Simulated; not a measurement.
# Simulated STM of 1T-PdSTe, 2 layers, AA, part 3 of 3

Aim: Tersoff-Hamann images and vacuum spectra of 1T-PdSTe, 2 layers, AA.

Plane-wave DFT, r2SCAN-D4, built-in PAW (the session's first sound run).

So far, work function, upper face (eV): step 3 (images and spectra, r2SCAN-D4) 6.24; step 4 (another functional: hamiltonian.xc = "lda") 6.22; step 5 (another functional: hamiltonian.xc = "pbe") 6.01; step 6 (another functional: hamiltonian.xc = "hse06") 6.32.

### Step 8. The same run with other settings: efield.amplitude = 0.02

Another changed input: it repeats the earlier run that gave the images with efield.amplitude to 0.02; its output block differs too.

input.yaml reads:

```yaml
crystal:
  lattice:
    - [3.7782517102, 0.0, 0.0]
    - [-1.8891258551, 3.272061963, 0.0]
    - [0.0, 0.0, 24.5687462939]
  atoms:
    - { symbol: Te, position: [0.6666666667, 0.3333333333, 0.3459679993] }
    - { symbol: Pd, position: [0.0, 0.0, 0.4074025535] }
    - { symbol: S, position: [0.3333333333, 0.6666666667, 0.4553360555] }
    - { symbol: Te, position: [0.6666666667, 0.3333333333, 0.5490429377] }
    - { symbol: Pd, position: [0.0, 0.0, 0.6066088785] }
    - { symbol: S, position: [0.3333333333, 0.6666666667, 0.6540320007] }
kpoints:
  mp_grid: { grid: [18, 18, 1] }
hamiltonian:
  xc: r2scan
  dispersion: d4
scf:
  occupations: { method: fermi_dirac, width: 0.05 }
  convergence: { dr2_threshold: 1.0e-09 }
  n_extra_bands: 13
efield:
  axis: 3
  dipole_correction: true
  ramp_position: 0.97
  ramp_width: 0.06
  amplitude: 0.02
output:
  band_densities: [{ e_range: [-2.0, 0] }, { e_range: [0, 2.0] }]
  write_potential: true
  write_density: true
  volumetric_format: npy
```

Command:

```bash
$ dft run input.yaml --threads 4 --pin off --max-ram 6144MiB --backend cpu --events-out ev --progress --plain --runs-dir out
```

Elapsed: 44 s, on 4 threads of Arm Neoverse V2, shared host; peak memory 1.7 GiB.

Numbers from this step:

```
energy at zero smearing : -29774.7761 eV
dipole along the normal : -0.1062 e·Å
decay constant at -2 V  : 1.444 Å⁻¹
decay constant at +2 V  : 1.314 Å⁻¹
```

Tip height over the top atom over a1 and a2. Constant current at the density 5.227e-04 e/Å^3, sample bias -2 V.

Ten even steps from '0' (1.96 Å) to '9' (2.78 Å), each cell a mean:
```
001234456677777777776654332100
112345567778888888776654432100
223456677888888888777654432111
345567788899999988877654332122
455677889999999988876654332223
566788899999999988876654332334
567788999999999988776544333345
677889999999999887765543333445
678889999999998887665433334456
778899999999988776654433334556
778889999998887766544333334556
778888888888777655433323344566
677788888877766554332223344556
667777777776655443322223344556
666666666655544332222223334455
555555555544433332222223334445
444444444433333333333333333344
333333333333333333333333333333
222222222333344444444433332222
111111223344455555555443332211
000012233455566666655544332110
000122344566667776666554332100
```
Columns: a1 from 0 to 0.967; rows upwards: a2 from 0 to 0.967.

Tip height over the top atom over a1 and a2. Constant current at the density 4.451e-04 e/Å^3, sample bias +2 V.

Ten even steps from '_' (2.23 Å) to '@' (2.72 Å), each cell a mean:
```
______..::----==++++******########******++++==--::::..______
__....::--==++++****##################****++==----::..______
..::::--==++****####%%%%%%%%%%%%%%####****++==----::....__..
::--====++**####%%%%%%@@@@@@@@%%%%%%####**++==--::::........
--==++++**####%%%%@@@@@@@@@@@@@@%%%%##****++==--::::....::::
==++++**##%%%%@@@@@@@@@@@@@@@@@@%%%%##**++++==--::::::::::--
==++**##%%%%@@@@@@@@@@@@@@@@@@%%%%####**++==----::::::::--==
++**####%%%%@@@@@@@@@@@@@@@@@@%%%%##**++====--::::::::----==
****##%%%%@@@@@@@@@@@@@@@@@@%%%%##**++++==--::::::::::--==++
**####%%%%@@@@@@@@@@@@@@%%%%####**++++==--::::::::::----==++
**####%%%%%%@@@@@@@@%%%%%%####**++++==--::::....::::--====++
****####%%%%%%%%%%%%%%####****++====--::::......::::--====++
****##################****++++==----::..........::::--====++
++********######******++++====--::::............::::--====++
++++++++****++++++++======----::::......__......::::----====
======++++++========------::::::................::::::----==
--------------------::::::::::................::::::::::----
::::::::::::::::::::::::::::::::::::::::::::::::::::::::::::
..............::::::::::::::--------------::::::::::::::....
________........::::--------============------::::::........
__________....::----======++++++++++++======----::::....____
________..::::--====++++++**********++++++====--::::..______
```
Columns: a1 from 0 to 0.967; rows upwards: a2 from 0 to 0.967.

| quantity | this run | earlier run | difference |
| --- | --- | --- | --- |
| dipole along the normal (e·Å) | -0.1062 | -0.1197 | 0.013 |
| decay constant at -2 V (Å⁻¹) | 1.444 | 1.438 | 0.0067 |
| corrugation at -2 V, setpoint from 2.5 Å (Å) | 0.8307 | 0.8318 | -0.0011 |
| decay constant at +2 V (Å⁻¹) | 1.314 | 1.307 | 0.0074 |
| corrugation at +2 V, setpoint from 2.5 Å (Å) | 0.4910 | 0.4910 | -2.3e-5 |

The applied field differs between the two, so the dipoles differ in any case.

### Step 9. Outcome

* work function: 6.24 eV
* filled states, sample bias -1.2 V, setpoint the mean density at 2.5 Å: corrugation 0.78 Å, highest over S
* filled states, sample bias -1.2 V, setpoint the mean density at 4 Å: corrugation 0.24 Å, highest over S
* filled states, sample bias -2 V, setpoint the mean density at 2.5 Å: corrugation 0.83 Å, highest over S
* filled states, sample bias -2 V, setpoint the mean density at 4 Å: corrugation 0.28 Å, highest over S
* filled states, sample bias -2.8 V, setpoint the mean density at 2.5 Å: corrugation 0.73 Å, highest over S
* filled states, sample bias -2.8 V, setpoint the mean density at 4 Å: corrugation 0.27 Å, highest over S
* empty states, sample bias +1.2 V, setpoint the mean density at 2.5 Å: corrugation 0.55 Å, highest over S
* empty states, sample bias +1.2 V, setpoint the mean density at 4 Å: corrugation 0.19 Å, highest over S
* empty states, sample bias +2 V, setpoint the mean density at 2.5 Å: corrugation 0.49 Å, highest over S
* empty states, sample bias +2 V, setpoint the mean density at 4 Å: corrugation 0.19 Å, highest over S
* empty states, sample bias +2.8 V, setpoint the mean density at 2.5 Å: corrugation 0.49 Å, highest over S
* empty states, sample bias +2.8 V, setpoint the mean density at 4 Å: corrugation 0.18 Å, highest over S

In words: The bright spots lie over S in the filled states and over S in the empty states, with corrugations from 0.18 to 0.83 Å. Between 3 and 5 Å the density falls as exp(−2κz) with κ from 1.31 to 1.45 Å⁻¹, so the current drops by a factor of 14 to 18 per ångström. The Tersoff-Hamann model takes an s-wave tip and leaves out forces between tip and sample. Images nearer than 3 Å are at the edge of what it can describe. The main runs have no spin polarisation; a magnetic state could lie lower and would change these results. Spin-orbit coupling is left out, which matters for the bands of elements this heavy.

[Logs are printed without paths, hosts, clocks, repeated set-up lines and the standing remarks that a program may print on its own settings, such as how far it seeks lower states.]

[Hosts, paths, dates, database ids (printed as entryN), source tags and the programs' standing remarks are cut or masked in the printed files.]
